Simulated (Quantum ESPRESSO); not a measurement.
# GaP: band edges, effective masses and transport

Aim: where do the bands of GaP have their extrema, how heavy are electrons and holes, and what Seebeck coefficient follows?

Method: DFT PBEsol, scalar-relativistic, plane waves, GBRV ultrasoft pseudopotentials, in Quantum ESPRESSO 7.5.

Report form: the programs' logs are mostly left out.

## 1. The structure

Symmetry: F-43m, No. 216, cubic system. Conventional cell: a = 5.451 Å, b = 5.451 Å, c = 5.451 Å, α = 90.00°, β = 90.00°, γ = 90.00°. Nearest to P lie 4 Ga at 2.36 Å. Ga has 4 P at 2.36 Å nearest. Farther neighbours are not listed.

Coordinates:

```cif
data_structure
_symmetry_space_group_name_H-M 'F-43m'
_symmetry_Int_Tables_number 216
_cell_length_a 5.4510
_cell_length_b 5.4510
_cell_length_c 5.4510
_cell_angle_alpha 90.000
_cell_angle_beta 90.000
_cell_angle_gamma 90.000
_cell_volume 161.97
loop_
_atom_site_label
_atom_site_type_symbol
_atom_site_symmetry_multiplicity
_atom_site_Wyckoff_symbol
_atom_site_fract_x
_atom_site_fract_y
_atom_site_fract_z
_atom_site_occupancy
P1 P 4 a 0.00000 0.00000 0.00000 1
Ga1 Ga 4 d 0.25000 0.25000 0.75000 1
```

## 2. A first look on a coarse mesh

A coarse mesh with broad smearing shows cheaply whether there is a gap and how far the cell is from rest. The later settings follow from it.

probe.in

```
&control
   calculation = 'scf'
   prefix = 'x'
   outdir = './tmp'
   pseudo_dir = './pseudo'
   tprnfor = .true.
   tstress = .true.
   verbosity = 'high'
/
&system
   ibrav = 0
   nat = 2
   ntyp = 2
   ecutwfc = 45.0
   ecutrho = 270.0
   occupations = 'smearing'
   smearing = 'gaussian'
   degauss = 0.01
/
&electrons
   conv_thr = 1.0d-07
   mixing_beta = 0.7
   electron_maxstep = 100
/
ATOMIC_SPECIES
 P      30.9738  P.upf
 Ga     69.7230  Ga.upf
CELL_PARAMETERS angstrom
     0.000000000    2.725500000    2.725500000
     2.725500000    0.000000000    2.725500000
     2.725500000    2.725500000    0.000000000
ATOMIC_POSITIONS crystal
 P      0.000000000   0.000000000   0.000000000
 Ga     0.250000000   0.250000000   0.250000000
K_POINTS automatic
 6 6 6 0 0 0
```

Run with:

```sh
$ OMP_NUM_THREADS=1 mpirun -n 4 pw.x -nk 4 -in probe.in > probe.out
```

Run time: 3.4 s. Hardware: 4 MPI ranks of Intel Xeon Platinum 8559C (Emerald Rapids), shared host; peak memory 0.08 GiB; 13 s of CPU time.

Numbers from this step:

```yaml
free_energy: -5857.6580 eV
energy_per_atom: -2928.8290 eV
volume_per_atom: 20.25 Å³
pressure: -1.546 GPa
gap_on_the_ground_state_mesh: 1.514 eV
```

The cell starts stretched (-1.5 GPa), and the mesh shows a gap of 1.51 eV.

## 3. Relaxation

Gaps and masses hang on the geometry, which is therefore relaxed at this level first.

relax.in

```
&control
   calculation = 'vc-relax'
   prefix = 'x'
   outdir = './tmp'
   pseudo_dir = './pseudo'
   tprnfor = .true.
   tstress = .true.
   forc_conv_thr = 2.0d-05
   etot_conv_thr = 1.0d-07
   nstep = 40
/
&system
   ibrav = 0
   nat = 2
   ntyp = 2
   ecutwfc = 45.0
   ecutrho = 270.0
   occupations = 'fixed'
   nbnd = 14
/
&electrons
   conv_thr = 1.0d-11
   mixing_beta = 0.7
   electron_maxstep = 100
/
&ions
/
&cell
   press_conv_thr = 0.1
/
ATOMIC_SPECIES
 P      30.9738  P.upf
 Ga     69.7230  Ga.upf
CELL_PARAMETERS angstrom
     0.000000000    2.725500000    2.725500000
     2.725500000    0.000000000    2.725500000
     2.725500000    2.725500000    0.000000000
ATOMIC_POSITIONS crystal
 P      0.000000000   0.000000000   0.000000000
 Ga     0.250000000   0.250000000   0.250000000
K_POINTS automatic
 8 8 8 0 0 0
```

Run with:

```sh
$ OMP_NUM_THREADS=1 mpirun -n 4 pw.x -nk 4 -in relax.in > relax.out
```

Wall time 14 s (4 MPI ranks); peak memory 0.08 GiB.

Relaxation path:

| step | energy less that of the first step (eV) | largest force (eV/Å) | volume (Å³) |
| --- | --- | --- | --- |
| 1 | 0.0000 | 0.0000 | 40.49 |
| 2 | -0.0010 | 0.0000 | 40.28 |
| 3 | -0.0015 | 0.0000 | 40.01 |
| 4 | -0.0015 | 0.0000 | 40.02 |
| 5 | 0.0001 | 0.0000 | 40.02 |

| conventional cell, symmetrised | before | after | change |
| --- | --- | --- | --- |
| a (Å) | 5.451 | 5.430 | -0.4 % |
| b (Å) | 5.451 | 5.430 | -0.4 % |
| c (Å) | 5.451 | 5.430 | -0.4 % |
| volume (Å³/atom) | 20.25 | 20.01 | -1.2 % |

Final coordinates:

```cif
data_structure
_symmetry_space_group_name_H-M 'P 1'
_symmetry_Int_Tables_number 1
_cell_length_a 3.8394
_cell_length_b 3.8394
_cell_length_c 3.8394
_cell_angle_alpha 60.000
_cell_angle_beta 60.000
_cell_angle_gamma 60.000
_cell_volume 40.02
loop_
_atom_site_label
_atom_site_type_symbol
_atom_site_fract_x
_atom_site_fract_y
_atom_site_fract_z
_atom_site_occupancy
P1 P 0.00000 0.00000 0.00000 1
Ga2 Ga 0.25000 0.25000 0.25000 1
```

Numbers from this step:

```yaml
free_energy: -5857.6730 eV
energy_per_atom: -2928.8365 eV
volume_per_atom: 20.01 Å³
pressure: -0.02300 GPa
gap_on_the_ground_state_mesh: 1.494 eV
```

The cell shrank by 1.2 % in volume.

## 4. Ground state

The self-consistent density of the unstrained cell, on which its band runs build.

scf.in

```
&control
   calculation = 'scf'
   prefix = 'x'
   outdir = './tmp'
   pseudo_dir = './pseudo'
   tprnfor = .true.
   tstress = .true.
/
&system
   ibrav = 0
   nat = 2
   ntyp = 2
   ecutwfc = 45.0
   ecutrho = 270.0
   occupations = 'fixed'
   nbnd = 14
/
&electrons
   conv_thr = 1.0d-12
   mixing_beta = 0.7
   electron_maxstep = 100
/
ATOMIC_SPECIES
 P      30.9738  P.upf
 Ga     69.7230  Ga.upf
CELL_PARAMETERS angstrom
     0.000000000    2.714873464    2.714873464
     2.714873464    0.000000000    2.714873464
     2.714873464    2.714873464    0.000000000
ATOMIC_POSITIONS crystal
 P      0.000000000   0.000000000   0.000000000
 Ga     0.250000000   0.250000000   0.250000000
K_POINTS automatic
 8 8 8 0 0 0
```

Run with:

```sh
$ OMP_NUM_THREADS=1 mpirun -n 4 pw.x -nk 4 -in scf.in > scf.out
```

It took 5.2 s on 4 MPI ranks; peak memory 0.08 GiB.

Numbers from this step:

```
pressure : -0.02200 GPa
```

At this level the gap is 1.49 eV on the k-mesh of the self-consistent run, which can miss the band edges.

## 5. Band mesh and path

A mesh of 18×18×18 points at fixed density shows where the extrema lie and feeds the interpolation.

nscf.in

```
&control
  verbosity = 'high'
   calculation = 'nscf'
   prefix = 'x'
   outdir = './tmp'
   pseudo_dir = './pseudo'
/
&system
  nbnd = 20
   ibrav = 0
   nat = 2
   ntyp = 2
   ecutwfc = 45.0
   ecutrho = 270.0
   occupations = 'fixed'
/
&electrons
  diago_full_acc = .true.
  diago_thr_init = 1.0d-9
   conv_thr = 1.0d-12
   mixing_beta = 0.7
   electron_maxstep = 100
/
ATOMIC_SPECIES
 P      30.9738  P.upf
 Ga     69.7230  Ga.upf
CELL_PARAMETERS angstrom
     0.000000000    2.714873464    2.714873464
     2.714873464    0.000000000    2.714873464
     2.714873464    2.714873464    0.000000000
ATOMIC_POSITIONS crystal
 P      0.000000000   0.000000000   0.000000000
 Ga     0.250000000   0.250000000   0.250000000
K_POINTS automatic
 18 18 18 0 0 0
```

Run with:

```sh
$ OMP_NUM_THREADS=1 mpirun -n 4 pw.x -nk 4 -in nscf.in > nscf.out
```

Run time: 13 s. Hardware: 4 MPI ranks; peak memory 0.08 GiB.

This step gave:

- gap on the band mesh: 1.451 eV

## 6. Bands along a path

Eigenvalues along a path through the zone show the dispersion between the points of the mesh.

A path through the symmetry points, for the eye.

bands.in, as its differences from nscf.in of step 5:

```diff
@@ -2,3 +2,3 @@
   verbosity = 'high'
-   calculation = 'nscf'
+   calculation = 'bands'
    prefix = 'x'
@@ -33,3 +33,12 @@
  Ga     0.250000000   0.250000000   0.250000000
-K_POINTS automatic
- 18 18 18 0 0 0
+K_POINTS crystal
+ 50
+   0.000000000  0.000000000  0.000000000 1
+  -0.062500000 -0.062500000  0.000000000 1
+  -0.125000000 -0.125000000  0.000000000 1
+  -0.187500000 -0.187500000  0.000000000 1
+  -0.250000000 -0.250000000  0.000000000 1
+  -0.312500000 -0.312500000  0.000000000 1
+  -0.375000000 -0.375000000  0.000000000 1
+  -0.437500000 -0.437500000  0.000000000 1
+      [... 42 more points cut here ...]
```

Run with:

```sh
$ OMP_NUM_THREADS=1 mpirun -n 4 pw.x -nk 4 -in bands.in > bands.out
```

Run time: 4.6 s. Hardware: 4 MPI ranks; peak memory 0.09 GiB.

The electronic bands at the labelled points (eV, zero at the Fermi or highest occupied level of the dense run; v1 is the highest filled band, c1 the lowest empty one):

| point | v3 | v2 | v1 | c1 | c2 | c3 | c4 |
| --- | --- | --- | --- | --- | --- | --- | --- |
| Γ | 0.00 | 0.00 | 0.00 | 1.83 | 3.82 | 3.82 | 3.82 |
| halfway | -3.71 | -1.73 | -1.73 | 2.07 | 3.65 | 6.73 | 6.73 |
| X | -6.86 | -2.75 | -2.75 | 1.49 | 1.70 | 10.62 | 10.62 |
| halfway | -6.80 | -3.33 | -2.64 | 1.71 | 2.65 | 9.51 | 9.68 |
| U | -6.64 | -4.05 | -2.31 | 2.06 | 4.74 | 8.21 | 8.22 |
| jump to K | -6.64 | -4.05 | -2.31 | 2.06 | 4.74 | 8.21 | 8.22 |
| halfway | -4.29 | -2.52 | -0.68 | 3.27 | 4.91 | 4.95 | 5.79 |
| Γ | 0.00 | 0.00 | 0.00 | 1.83 | 3.82 | 3.82 | 3.82 |
| halfway | -3.94 | -0.68 | -0.68 | 2.11 | 4.69 | 4.69 | 6.31 |
| L | -6.76 | -1.15 | -1.15 | 1.62 | 4.64 | 4.64 | 8.11 |
| halfway | -6.53 | -3.28 | -1.99 | 3.42 | 4.18 | 6.43 | 7.84 |
| W | -6.64 | -3.68 | -3.53 | 4.60 | 4.87 | 6.02 | 6.05 |
| halfway | -6.76 | -3.25 | -3.18 | 2.64 | 2.86 | 8.46 | 8.56 |
| X | -6.86 | -2.75 | -2.75 | 1.49 | 1.70 | 10.62 | 10.62 |

On this path the gap is indirect, 1.45 eV, with the valence top at Γ and the conduction bottom between Γ and X. The least direct gap is 1.83 eV.

## 7. Locating the extrema

An extremum need not lie on a mesh point. Small steps around each candidate give slope and curvature, and a Newton step moves towards the true extremum.

bands.in

```
&control
  verbosity = 'high'
   calculation = 'bands'
   prefix = 'x'
   outdir = './tmp'
   pseudo_dir = './pseudo'
/
&system
  nbnd = 20
   ibrav = 0
   nat = 2
   ntyp = 2
   ecutwfc = 45.0
   ecutrho = 270.0
   occupations = 'fixed'
/
&electrons
  diago_full_acc = .true.
  diago_thr_init = 1.0d-9
   conv_thr = 1.0d-12
   mixing_beta = 0.7
   electron_maxstep = 100
/
ATOMIC_SPECIES
 P      30.9738  P.upf
 Ga     69.7230  Ga.upf
CELL_PARAMETERS angstrom
     0.000000000    2.714873464    2.714873464
     2.714873464    0.000000000    2.714873464
     2.714873464    2.714873464    0.000000000
ATOMIC_POSITIONS crystal
 P      0.000000000   0.000000000   0.000000000
 Ga     0.250000000   0.250000000   0.250000000
K_POINTS crystal
 19
   0.000000000  0.444444444  0.444444444 1
   0.000000000  0.468500706  0.468500706 1
   0.024056261  0.444444444  0.468500706 1
   0.024056261  0.468500706  0.444444444 1
   0.017010345  0.461454790  0.478465135 1
  -0.017010345  0.461454790  0.444444444 1
   0.017010345  0.478465135  0.461454790 1
  -0.017010345  0.444444444  0.461454790 1
   0.034020691  0.461454790  0.461454790 1
   0.000000000  0.427434099  0.461454790 1
   0.000000000  0.420388183  0.420388183 1
  -0.024056261  0.444444444  0.420388183 1
  -0.024056261  0.420388183  0.444444444 1
  -0.017010345  0.427434099  0.410423754 1
   0.017010345  0.427434099  0.444444444 1
  -0.017010345  0.410423754  0.427434099 1
   0.017010345  0.444444444  0.427434099 1
  -0.034020691  0.427434099  0.427434099 1
   0.000000000  0.461454790  0.427434099 1
```

Run time: 2.8 s. Hardware: 4 MPI ranks; peak memory 0.09 GiB.

## 8. Locating the extrema

bands.in

```
&control
  verbosity = 'high'
   calculation = 'bands'
   prefix = 'x'
   outdir = './tmp'
   pseudo_dir = './pseudo'
/
&system
  nbnd = 20
   ibrav = 0
   nat = 2
   ntyp = 2
   ecutwfc = 45.0
   ecutrho = 270.0
   occupations = 'fixed'
/
&electrons
  diago_full_acc = .true.
  diago_thr_init = 1.0d-9
   conv_thr = 1.0d-12
   mixing_beta = 0.7
   electron_maxstep = 100
/
ATOMIC_SPECIES
 P      30.9738  P.upf
 Ga     69.7230  Ga.upf
CELL_PARAMETERS angstrom
     0.000000000    2.714873464    2.714873464
     2.714873464    0.000000000    2.714873464
     2.714873464    2.714873464    0.000000000
ATOMIC_POSITIONS crystal
 P      0.000000000   0.000000000   0.000000000
 Ga     0.250000000   0.250000000   0.250000000
K_POINTS crystal
 19
   0.000000000  0.430930270  0.430930270 1
   0.000000000  0.438949023  0.438949023 1
   0.008018754  0.430930270  0.438949023 1
   0.008018754  0.438949023  0.430930270 1
   0.005670115  0.436600385  0.442270500 1
  -0.005670115  0.436600385  0.430930270 1
   0.005670115  0.442270500  0.436600385 1
  -0.005670115  0.430930270  0.436600385 1
   0.011340230  0.436600385  0.436600385 1
   0.000000000  0.425260154  0.436600385 1
   0.000000000  0.422911516  0.422911516 1
  -0.008018754  0.430930270  0.422911516 1
  -0.008018754  0.422911516  0.430930270 1
  -0.005670115  0.425260154  0.419590039 1
   0.005670115  0.425260154  0.430930270 1
  -0.005670115  0.419590039  0.425260154 1
   0.005670115  0.430930270  0.425260154 1
  -0.011340230  0.425260154  0.425260154 1
   0.000000000  0.436600385  0.425260154 1
```

Wall time 2.7 s (4 MPI ranks); peak memory 0.09 GiB; 10 s of CPU time.

## 9. Effective masses

The curvature is taken from levels at small steps around each extremum, in 13 directions and at two step lengths.

bands.in

```
&control
  verbosity = 'high'
   calculation = 'bands'
   prefix = 'x'
   outdir = './tmp'
   pseudo_dir = './pseudo'
/
&system
  nbnd = 20
   ibrav = 0
   nat = 2
   ntyp = 2
   ecutwfc = 45.0
   ecutrho = 270.0
   occupations = 'fixed'
/
&electrons
  diago_full_acc = .true.
  diago_thr_init = 1.0d-9
   conv_thr = 1.0d-12
   mixing_beta = 0.7
   electron_maxstep = 100
/
ATOMIC_SPECIES
 P      30.9738  P.upf
 Ga     69.7230  Ga.upf
CELL_PARAMETERS angstrom
     0.000000000    2.714873464    2.714873464
     2.714873464    0.000000000    2.714873464
     2.714873464    2.714873464    0.000000000
ATOMIC_POSITIONS crystal
 P      0.000000000   0.000000000   0.000000000
 Ga     0.250000000   0.250000000   0.250000000
K_POINTS crystal
 212
   0.000000000  0.429787763  0.429787763 1
   0.000000000  0.447071185  0.447071185 1
   0.017283421  0.429787763  0.447071185 1
   0.017283421  0.447071185  0.429787763 1
   0.012221224  0.442008988  0.454230212 1
  -0.012221224  0.442008988  0.429787763 1
   0.012221224  0.454230212  0.442008988 1
  -0.012221224  0.429787763  0.442008988 1
      [... 204 more points cut here ...]
```

The job ended after 13 s (4 MPI ranks; peak memory 0.09 GiB; 53 s of CPU time).

Numbers from this step:

```
gap                             : 1.447 eV
least direct gap at the extrema : 1.835 eV
```

Principal masses from central differences at 0.008 and 0.03 1/Å; none where several bands meet, where no mass tensor could be fitted or where the gap at the point is too small for a parabola; 0.04 and 0.08 1/Å away from Γ, extrapolated to zero step, since the plane-wave count jumps with k. Band extrema:

| band | point | k1 | k2 | k3 | valleys in the zone | degeneracy | E - E_VBM (eV) | direct gap there (eV) | m1 (m_e) | m2 (m_e) | m3 (m_e) | DOS mass of one valley (m_e) | conductivity mass (m_e) | non-parabolicity (1/eV) |
| --- | --- | --- | --- | --- | --- | --- | --- | --- | --- | --- | --- | --- | --- | --- |
| conduction | Γ-X 0.86 | 0 | 0.4298 | 0.4298 | 6 | 1 | 1.447 | 4.112 | 0.224 | 0.224 | 1.11 | 0.382 | 0.305 | - |
| conduction | L | 0 | 0 | -0.5 | 4 | 1 | 1.617 | 2.761 | 0.132 | 0.132 | 1.8 | 0.316 | 0.192 | - |
| conduction | Γ | 0 | 0 | 0 | 1 | 1 | 1.835 | 1.835 | 0.113 | 0.113 | 0.113 | 0.113 | 0.113 | 0.8 |
| valence | Γ | 0 | 0 | 0 | 1 | 3 | 0 | 1.835 | - | - | - | - | - | - |

Cartesian directions of the cell. Directional masses, by row:

| band | point | branch from the edge | offset from the edge (eV) | m along 100 (m_e) | m along 010 (m_e) | m along 001 (m_e) | m along 110 (m_e) | m along 101 (m_e) | m along 011 (m_e) | m along 111 (m_e) |
| --- | --- | --- | --- | --- | --- | --- | --- | --- | --- | --- |
| conduction | Γ-X 0.86 | 1 | 0 | 1.11 | 0.224 | 0.224 | 0.373 | 0.373 | 0.225 | 0.305 |
| conduction | L | 1 | 0 | 0.191 | 0.191 | 0.191 | 0.346 | 0.132 | 0.132 | 0.148 |
| conduction | Γ | 1 | 0 | 0.112 | 0.112 | 0.112 | 0.113 | 0.113 | 0.113 | 0.113 |
| valence | Γ | 1 | 0 | 0.368 | 0.368 | 0.368 | 2.72 | 2.72 | 2.72 | 0.87 |
| valence | Γ | 2 | 0 | 0.368 | 0.368 | 0.368 | 0.368 | 0.368 | 0.368 | 0.87 |
| valence | Γ | 3 | 0 | 0.109 | 0.109 | 0.109 | 0.0869 | 0.0869 | 0.0869 | 0.0814 |

The band alignment (eV, zero at the valence-band maximum):

|  | energy (eV) |
| --- | --- |
| conduction Γ-X 0.86 | 1.45 |
| conduction L | 1.62 |
| conduction Γ | 1.83 |
| valence Γ | 0.00 |
| valence Γ | 0.00 |
| valence Γ | 0.00 |

The refined gap is 1.447 eV, 47 meV under the value on the ground-state mesh, which misses an extremum. The valence top is threefold here, which spin–orbit coupling would split.

[end of part 1 of 2]

[Launcher and loader lines and one remark on files are left out of these logs.]

[Logs are printed without paths, hosts, clocks, repeated set-up lines and the standing remarks that a program may print on its own settings, such as how far it seeks lower states.]

[Hosts, paths, dates, database ids (printed as entryN), source tags and the programs' standing remarks are cut or masked in the printed files.]
